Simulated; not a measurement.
## Cl on W(110): change of the work function

Aim: the work function of W(110) at several coverages of Cl (hollow site), and the dipole that each adsorbate carries.

Calculated with an electronic-structure code; plane-wave DFT, PBE, built-in PAW.

Most raw output is cut from this account.

## (1) Starting point

The cell holds 4 atoms: 4 W. Its edges and angles: a = 2.737 Å, b = 2.737 Å, c = 24.703 Å, α = 90.0°, β = 90.0°, γ = 70.5°. Vacuum lies along c.

## (2) The clean slab

The bare slab comes first, as the zero from which every change is counted. The two lowest layers are held at bulk places and the upper ones relax. The dipole correction removes the false field that a one-sided slab makes across the periodic vacuum, so each face gets a flat vacuum level of its own.

input.yaml

```yaml
crystal:
  lattice:
    - [2.2344574285, -1.58, 0.0]
    - [2.2344574285, 1.58, 0.0]
    - [0.0, 0.0, 24.7033722856]
  atoms:
    - { symbol: W, position: [0.0, 0.0, 0.3643227287] }
    - { symbol: W, position: [0.5, 0.5, 0.4547742429] }
    - { symbol: W, position: [0.0, 0.0, 0.5452257571] }
    - { symbol: W, position: [0.5, 0.5, 0.6356772713] }
kpoints:
  mp_grid: { grid: [12, 12, 1] }
hamiltonian:
  xc: pbe
scf:
  occupations: { method: fermi_dirac, width: 0.1 }
  convergence: { dr2_threshold: 1.0e-08 }
efield:
  axis: 3
  dipole_correction: true
  ramp_position: 0.97
  ramp_width: 0.06
relax:
  f_tol: 0.02
  max_steps: 60
  constraints: [{ sites: [0, 1] }]
output:
  write_potential: true
  write_density: true
  volumetric_format: npy
```

On the command line:

```console
$ dft run input.yaml --threads 4 --pin off --max-ram 16384MiB --backend cpu --events-out ev --progress --plain --runs-dir out
```

Wall time 27 s (4 threads of Arm Neoverse V1, shared host); peak memory 0.6 GiB.

The steps of the relaxation:

```csv
step,energy less that of the first step (eV),largest force component (eV/Å)
1,0.0000,0.6535
2,0.0440,1.3654
3,-0.0126,0.0900
4,-0.0130,0.0113
```

Relaxation step 2 was tried and not accepted.

Forces are held to the 4 operations that the run works with; a distortion that breaks them can't arise in this run.

The atoms that moved most (Å):

```csv
atom,dx,dy,dz,length
W3,0.000,0.000,0.038,0.038
```

Final coordinates:

```cif
data_structure
_symmetry_space_group_name_H-M 'P 1'
_symmetry_Int_Tables_number 1
_cell_length_a 2.7366
_cell_length_b 2.7366
_cell_length_c 24.7034
_cell_angle_alpha 90.000
_cell_angle_beta 90.000
_cell_angle_gamma 70.529
_cell_volume 174.43
loop_
_atom_site_label
_atom_site_type_symbol
_atom_site_fract_x
_atom_site_fract_y
_atom_site_fract_z
_atom_site_occupancy
W1 W 0.00000 0.00000 0.36432 1
W2 W 0.50000 0.50000 0.45477 1
W3 W 0.00000 0.00000 0.54676 1
W4 W 0.50000 0.50000 0.63550 1
```

Numbers from this step:

| Quantity | Value |
| --- | --- |
| energy at zero smearing | -41536.4168 eV |
| work function, upper face | 4.845 eV |
| work function, lower face | 4.899 eV |
| dipole along the normal | 0.002118 e·Å |
| step between the vacuum levels | -0.05428 eV |

Running mean over 2.234 Å of the planar mean; the ramp of the sawtooth is left out. Table of electron's electrostatic potential energy less the Fermi level by z:

z (Å), electron's electrostatic potential energy less the Fermi level (eV) and a bar from the least value:
```
      3.5        4.9 ##############################
      4.0        4.9 ##############################
      4.5        4.9 ##############################
      5.0        4.9 ##############################
      5.5        4.9 ##############################
      6.0        4.8 ##############################
      6.5        4.4 #############################
      7.0        3.3 ###########################
      7.5       -0.1 ######################
      8.0       -5.8 ############
      8.5      -10.5 ####
      9.0      -12.2 #
      9.5      -12.5 #
     10.0      -12.6 #
     10.5      -12.7 #
     11.0      -12.7 #
     11.5      -12.7 #
     12.0      -12.5 #
     12.5      -12.4 #
     13.0      -12.6 #
     13.5      -12.8 
     14.0      -13.0 
     14.5      -13.1 
     15.0      -12.9 
     15.5      -12.5 #
     16.0      -11.5 ###
     16.5       -8.0 #########
     17.0       -2.3 ##################
     17.5        2.2 ##########################
     18.0        4.1 #############################
     18.5        4.6 ##############################
     19.0        4.8 ##############################
     19.5        4.8 ##############################
     20.0        4.8 ##############################
     20.5        4.8 ##############################
     21.0        4.8 ##############################
     21.5        4.8 ##############################
```

The relaxation took 4 steps and lowered the energy by 0.013 eV; the largest force on the free atoms ends at 0.011 eV/Å.

The work function of the upper face is 4.84 eV.

## (3) Adsorbate added, k-mesh 4×4×1, coverage 0.111 ML

System of this step: W36Cl (Cl/W(110)). The cell holds 37 atoms: 36 W and 1 Cl. Its edges and angles: a = 8.210 Å, b = 8.210 Å, c = 26.954 Å, α = 90.0°, β = 90.0°, γ = 70.5°. Vacuum lies along c.

The clean slab as it ended is repeated in the plane and the adsorbate is set on one face; the cell's size fixes the coverage, and the k-mesh shrinks with it to keep the sampling density about even. Adsorbate and upper layers relax, since the dipole depends on the height.

input.yaml

```yaml
crystal:
  lattice:
    - [6.7033722855, -4.74, 0.0]
    - [6.7033722855, 4.74, 0.0]
    - [0.0, 0.0, 26.9540398321]
  atoms:
    - { symbol: W, position: [0.0, 0.0, 0.3339017103] }
    - { symbol: W, position: [0.1666666667, 0.1666666667, 0.4168005056] }
    - { symbol: W, position: [0.0, 0.0, 0.5011045757] }
    - { symbol: W, position: [0.1666666667, 0.1666666667, 0.582434458] }
    - { symbol: W, position: [0.0, 0.3333333333, 0.3339017103] }
    - { symbol: W, position: [0.1666666667, 0.5, 0.4168005056] }
    - { symbol: W, position: [0.0, 0.3333333333, 0.5011045757] }
    - { symbol: W, position: [0.1666666667, 0.5, 0.582434458] }
[... 25 atom lines left out ...]
    - { symbol: W, position: [0.8333333333, 0.8333333333, 0.4168005056] }
    - { symbol: W, position: [0.6666666667, 0.6666666667, 0.5011045757] }
    - { symbol: W, position: [0.8333333333, 0.8333333333, 0.582434458] }
    - { symbol: Cl, position: [0.28, 0.28, 0.6660982897] }
kpoints:
  mp_grid: { grid: [4, 4, 1] }
hamiltonian:
  xc: pbe
scf:
  occupations: { method: fermi_dirac, width: 0.1 }
  convergence: { dr2_threshold: 1.0e-08 }
efield:
  axis: 3
  dipole_correction: true
  ramp_position: 0.97
  ramp_width: 0.06
relax:
  f_tol: 0.02
  max_steps: 60
  constraints:
    - { sites: [0, 1, 4, 5, 8, 9, 12, 13, 16, 17, 20, 21, 24, 25, 28, 29, 32, 33] }
output:
  write_potential: true
  write_density: true
  volumetric_format: npy
```

Elapsed: 15 min, on 4 threads; peak memory 9.5 GiB.

This run has no spin polarisation although its electron count is odd.

The steps of the relaxation:

```csv
step,energy less that of the first step (eV),largest force component (eV/Å)
1,0.0000,1.3741
2,-0.2212,0.5826
3,-0.2935,0.3204
4,-0.3042,0.0508
5,-0.3051,0.0057
```

Forces are held to the 2 operations that the run works with; a distortion that breaks them can't arise in this run.

The atoms that moved most (Å):

```csv
atom,dx,dy,dz,length
Cl37,0.005,0.000,-0.296,0.296
W4,-0.058,0.000,0.031,0.066
W20,0.048,0.000,-0.014,0.050
W8,0.023,0.004,0.029,0.037
W16,0.023,-0.004,0.029,0.037
W36,0.009,0.000,-0.020,0.022
W28,0.010,0.013,-0.007,0.017
W12,0.010,-0.013,-0.007,0.017
```

Final coordinates:

```xyz
37
Lattice="6.7034 -4.7400 0.0000 6.7034 4.7400 0.0000 0.0000 0.0000 26.9540" Properties=species:S:1:pos:R:3
W     0.0000    0.0000    9.0000
W     2.2345    0.0000   11.2345
W     0.0079    0.0000   13.5004
W     2.1760    0.0000   15.7299
W     2.2345    1.5800    9.0000
W     4.4689    1.5800   11.2345
W     2.2429    1.5794   13.5129
W     4.4919    1.5839   15.7281
W     4.4689    3.1600    9.0000
W     6.7034    3.1600   11.2345
W     4.4732    3.1677   13.4948
W     6.7132    3.1475   15.6919
W     2.2345   -1.5800    9.0000
W     4.4689   -1.5800   11.2345
W     2.2429   -1.5794   13.5129
W     4.4919   -1.5839   15.7281
W     4.4689    0.0000    9.0000
W     6.7034    0.0000   11.2345
W     4.4678    0.0000   13.5168
W     6.7509    0.0000   15.6847
W     6.7034    1.5800    9.0000
W     8.9378    1.5800   11.2345
W     6.6980    1.5842   13.5020
W     8.9388    1.5752   15.6853
W     4.4689   -3.1600    9.0000
W     6.7034   -3.1600   11.2345
W     4.4732   -3.1677   13.4948
W     6.7132   -3.1475   15.6919
W     6.7034   -1.5800    9.0000
W     8.9378   -1.5800   11.2345
W     6.6980   -1.5842   13.5020
W     8.9388   -1.5752   15.6853
W     8.9378    0.0000    9.0000
W    11.1723    0.0000   11.2345
W     8.9364    0.0000   13.5029
W    11.1809    0.0000   15.6785
Cl    3.7591    0.0000   17.6576
```

This step gave:

```yaml
energy_at_zero_smearing: -374909.8143 eV
work_function_upper_face: 4.637 eV
dipole_along_the_normal: 0.09194 e·Å
step_between_the_vacuum_levels: -0.2618 eV
```

Running mean over 2.234 Å of the planar mean; the ramp of the sawtooth is left out. The electron's electrostatic potential energy less the Fermi level by z:

z (Å), electron's electrostatic potential energy less the Fermi level (eV) and a bar from the least value:
```
        4        4.9 ##############################
        5        4.9 ##############################
        6        4.8 ##############################
        7        3.3 ###########################
        8       -5.8 ############
        9      -12.2 #
       10      -12.6 #
       11      -12.7 
       12      -12.5 #
       13      -12.6 #
       14      -12.9 
       15      -12.8 
       16      -11.7 ##
       17       -3.2 ################
       18        2.9 ###########################
       19        4.2 #############################
       20        4.6 ##############################
       21        4.6 ##############################
       22        4.6 ##############################
       23        4.6 ##############################
```

The relaxation took 5 steps and lowered the energy by 0.31 eV; the largest force on the free atoms ends at 0.0057 eV/Å.

The covered face has 4.64 eV, -0.21 eV against the clean one; the bare back face has moved by -0.00 eV, a measure of how thin the slab is.

## (4) Adsorbate added, k-mesh 6×6×1, coverage 0.25 ML

System of this step: W16Cl (Cl/W(110)). The cell holds 17 atoms: 16 W and 1 Cl. Its edges and angles: a = 5.473 Å, b = 5.473 Å, c = 26.954 Å, α = 90.0°, β = 90.0°, γ = 70.5°. Vacuum lies along c.

Another coverage, to see how the dipoles act on each other as their distance changes.

input.yaml

```yaml
crystal:
  lattice:
    - [4.468914857, -3.16, 0.0]
    - [4.468914857, 3.16, 0.0]
    - [0.0, 0.0, 26.9540398321]
  atoms:
    - { symbol: W, position: [0.0, 0.0, 0.3339017103] }
    - { symbol: W, position: [0.25, 0.25, 0.4168005056] }
    - { symbol: W, position: [0.0, 0.0, 0.5011045757] }
    - { symbol: W, position: [0.25, 0.25, 0.582434458] }
    - { symbol: W, position: [0.0, 0.5, 0.3339017103] }
    - { symbol: W, position: [0.25, 0.75, 0.4168005056] }
    - { symbol: W, position: [0.0, 0.5, 0.5011045757] }
    - { symbol: W, position: [0.25, 0.75, 0.582434458] }
    - { symbol: W, position: [0.5, 0.0, 0.3339017103] }
    - { symbol: W, position: [0.75, 0.25, 0.4168005056] }
    - { symbol: W, position: [0.5, 0.0, 0.5011045757] }
    - { symbol: W, position: [0.75, 0.25, 0.582434458] }
    - { symbol: W, position: [0.5, 0.5, 0.3339017103] }
    - { symbol: W, position: [0.75, 0.75, 0.4168005056] }
    - { symbol: W, position: [0.5, 0.5, 0.5011045757] }
    - { symbol: W, position: [0.75, 0.75, 0.582434458] }
    - { symbol: Cl, position: [0.42, 0.42, 0.6660982897] }
kpoints:
  mp_grid: { grid: [6, 6, 1] }
hamiltonian:
  xc: pbe
scf:
  occupations: { method: fermi_dirac, width: 0.1 }
  convergence: { dr2_threshold: 1.0e-08 }
efield:
  axis: 3
  dipole_correction: true
  ramp_position: 0.97
  ramp_width: 0.06
relax:
  f_tol: 0.02
  max_steps: 60
  constraints: [{ sites: [0, 1, 4, 5, 8, 9, 12, 13] }]
output:
  dos: { projected: true, e_range: [-8, 4] }
  write_potential: true
  write_density: true
  volumetric_format: npy
  elf: true
```

Run time: 4.1 min. Hardware: 4 threads; peak memory 2.9 GiB; 16 min of CPU time.

Step by step:

```csv
step,energy less that of the first step (eV),largest force component (eV/Å)
1,0.0000,1.3274
2,-0.1801,1.2233
3,-0.2805,0.3144
4,-0.2890,0.0541
5,-0.2894,0.0165
```

Forces are held to the 2 operations that the run works with; a distortion that breaks them can't arise in this run.

The atoms that moved most (Å):

```csv
atom,dx,dy,dz,length
Cl17,-0.034,0.000,-0.289,0.291
W4,-0.069,0.000,0.033,0.077
W16,0.046,0.000,-0.046,0.065
W8,0.039,-0.009,0.018,0.044
W12,0.039,0.009,0.018,0.044
W3,0.017,0.000,-0.020,0.027
W11,0.003,0.005,0.006,0.008
W7,0.003,-0.005,0.006,0.008
```

The relaxed structure:

```xyz
17
Lattice="4.4689 -3.1600 0.0000 4.4689 3.1600 0.0000 0.0000 0.0000 26.9540" Properties=species:S:1:pos:R:3
W     0.0000    0.0000    9.0000
W     2.2345    0.0000   11.2345
W     0.0172    0.0000   13.4865
W     2.1653    0.0000   15.7320
W     2.2345    1.5800    9.0000
W     4.4689    1.5800   11.2345
W     2.2378    1.5754   13.5123
W     4.5082    1.5710   15.7172
W     2.2345   -1.5800    9.0000
W     4.4689   -1.5800   11.2345
W     2.2378   -1.5754   13.5123
W     4.5082   -1.5710   15.7172
W     4.4689    0.0000    9.0000
W     6.7034    0.0000   11.2345
W     4.4680    0.0000   13.5014
W     6.7492    0.0000   15.6526
Cl    3.7197    0.0000   17.6654
```

Numbers from this step:

* energy at zero smearing: -167227.7001 eV
* work function, upper face: 4.457 eV
* work function, lower face: 4.900 eV
* dipole along the normal: 0.06909 e·Å
* step between the vacuum levels: -0.4426 eV

The density of states has structure finer than the step of the table below, so its rows give means over 0.5 eV, whole bins alone (the curve runs from -8 to 1.98 eV). Peaks (eV: height): -3.07: 37.1, -2.92: 36.2, -2.74: 26.3, -2.56: 35.5, -2.50: 25.4, -2.02: 33.3, -1.47: 25.8.

Density of states against energy, zero at the Fermi level; means over each step:

```csv
energy (eV),density of states (states/eV a cell)
-7.5,2.07
-7.0,2.60
-6.5,5.10
-6.0,10.4
-5.5,11.9
-5.0,11.7
-4.5,16.8
-4.0,12.6
-3.5,11.4
-3.0,23.3
-2.5,21.0
-2.0,20.9
-1.5,19.0
-1.0,12.4
-0.5,11.6
0.0,11.7
0.5,12.3
1.0,16.2
1.5,19.3
```

Projected DOS per atom over height of the atomic layer and energy from the Fermi level. Layers: W4 W4 W4 W4 Cl from below.

Ten even steps from '_' (0.04 states/eV) to '@' (3.22 states/eV), each cell a mean:
```
--------__
--------__
--::::::__
::....::__
::....::__
::....::__
--....::__
==::::--__
==----==__
--------__
======--__
::====::__
....::..__
..::::::::
::----::..
..--::..::
..::::..**
__......@@
________++
________..
__________
__________
```
Columns: height of the atomic layer (Å) from 9 to 17.7 (not evenly spaced); rows upwards: energy from the Fermi level (eV) from -7.96 to 1.95.

Valence density in the ca plane at fractional y = 0.000, with atoms of W within 0.2 Å of it. It is the smooth field of the valence electrons, not physical close to the nuclei.

Values in e/Å³, 8 rows by 16 columns, each cell a mean:
```
4.0 0.9 0.3 0.3 2.6 2.7 0.3 0.3 0.1 0.0 0.0 0.0 0.0 0.0 0.0 0.0
0.7 0.3 0.4 0.3 0.5 0.5 0.3 0.4 0.1 0.0 0.0 0.0 0.0 0.0 0.0 0.0
1.3 0.4 0.3 0.3 0.8 0.9 0.3 0.3 0.1 0.0 0.0 0.0 0.0 0.0 0.0 0.0
4.6 1.2 0.3 0.3 3.1 3.4 0.4 0.2 0.1 0.0 0.0 0.0 0.0 0.0 0.0 0.0
4.0 0.9 0.3 0.3 2.6 2.8 0.3 0.3 0.1 0.0 0.0 0.0 0.0 0.0 0.0 0.0
0.7 0.3 0.4 0.3 0.5 0.5 0.4 0.4 0.1 0.0 0.0 0.0 0.0 0.0 0.0 0.0
1.3 0.4 0.3 0.3 0.9 0.9 0.3 0.4 0.1 0.0 0.0 0.0 0.0 0.0 0.0 0.0
4.6 1.2 0.3 0.3 3.2 3.3 0.3 0.3 0.1 0.0 0.0 0.0 0.0 0.0 0.0 0.0
```
Columns run along c (16.0 Å, from fractional 0.32 to 0.92 of the cell), rows up along a (5.5 Å). Atoms in or near the plane, at fractional coordinates: W at (0.33, 0.00), W at (0.50, 0.00), W at (0.33, 0.50), W at (0.50, 0.50).

Electrostatic potential energy in the ca plane at fractional y = 0.000, with atoms of W within 0.2 Å of it. With pseudopotentials it is smooth inside the atoms' cores, unlike the true potential.

Ten even steps from '0' (-59 eV) to '9' (9 eV), each cell a mean:
```
00048999998510027999999999999999999999999999
32368998998742358999999999999999999999999999
77789988899877789998899999999999999999999999
88899988899988899998899999999999999999999999
76789988899876789998899999999999999999999999
32368998999742258998999999999999999999999999
00048999998510027899999999999999999999999999
00037999998500016899999999999999999999999999
10258999998620137999999999999999999999999999
54679988899865578998899999999999999999999999
88899988899988889988899999999999999999999999
88899988899988889988899999999999999999999999
54579988899864578998899999999999999999999999
10158999998620137999999999999999999999999999
00037999998400026999999999999999999999999999
```
Columns run along c (16.0 Å, from fractional 0.32 to 0.92 of the cell; values clipped at the 3rd and 97th percentile), rows up along a (5.5 Å). Atoms in or near the plane, at fractional coordinates: W at (0.33, 0.00), W at (0.50, 0.00), W at (0.33, 0.50), W at (0.50, 0.50).

ELF in the ca plane at fractional y = 0.000, with atoms of W within 0.2 Å of it. It is the smooth field of the valence electrons, not physical close to the nuclei.

Values, 8 rows by 16 columns, each cell a mean:
```
0.58 0.39 0.37 0.38 0.48 0.49 0.37 0.40 0.46 0.16 0.01 0.00 0.00 0.00 0.00 0.00
0.37 0.39 0.37 0.43 0.35 0.34 0.41 0.44 0.45 0.09 0.00 0.00 0.00 0.00 0.00 0.00
0.43 0.36 0.36 0.41 0.35 0.36 0.38 0.40 0.33 0.04 0.00 0.00 0.00 0.00 0.00 0.00
0.48 0.42 0.39 0.38 0.49 0.49 0.37 0.39 0.29 0.03 0.00 0.00 0.00 0.00 0.00 0.00
0.58 0.39 0.37 0.38 0.48 0.49 0.37 0.40 0.38 0.05 0.00 0.00 0.00 0.00 0.00 0.00
0.37 0.39 0.37 0.43 0.35 0.35 0.44 0.43 0.47 0.11 0.01 0.00 0.00 0.00 0.00 0.00
0.43 0.36 0.36 0.41 0.36 0.36 0.44 0.42 0.48 0.16 0.01 0.00 0.00 0.00 0.00 0.00
0.48 0.42 0.39 0.38 0.48 0.48 0.38 0.40 0.46 0.18 0.01 0.00 0.00 0.00 0.00 0.00
```
Columns run along c (16.0 Å, from fractional 0.32 to 0.92 of the cell), rows up along a (5.5 Å). Atoms in or near the plane, at fractional coordinates: W at (0.33, 0.00), W at (0.50, 0.00), W at (0.33, 0.50), W at (0.50, 0.50).

The relaxation took 5 steps and lowered the energy by 0.29 eV; the largest force on the free atoms ends at 0.017 eV/Å.

By hand: a sheet of dipoles makes a step −p/(ε₀A) in the electron's potential. With e/ε₀ = 180.95 V·Å, p = 0.06909 e·Å and A = 28.24 Å², that is −180.95 × (0.06909) / 28.24 = -0.443 eV, and the two vacuum levels of the run differ by -0.443 eV.

The covered face has 4.46 eV, -0.39 eV against the clean one; the bare back face has moved by +0.00 eV, a measure of how thin the slab is.

(Continued in part 2 of 2.)

[Logs are printed without paths, hosts, clocks, repeated set-up lines and the standing remarks that a program may print on its own settings, such as how far it seeks lower states.]

[Hosts, paths, dates, database ids (printed as entryN), source tags and the programs' standing remarks are cut or masked in the printed files.]

[Maps of the electrostatic potential energy from the program leave out the sawtooth potential of an applied field or a dipole correction, so their vacuum need not be flat; planar profiles and work functions include it.]
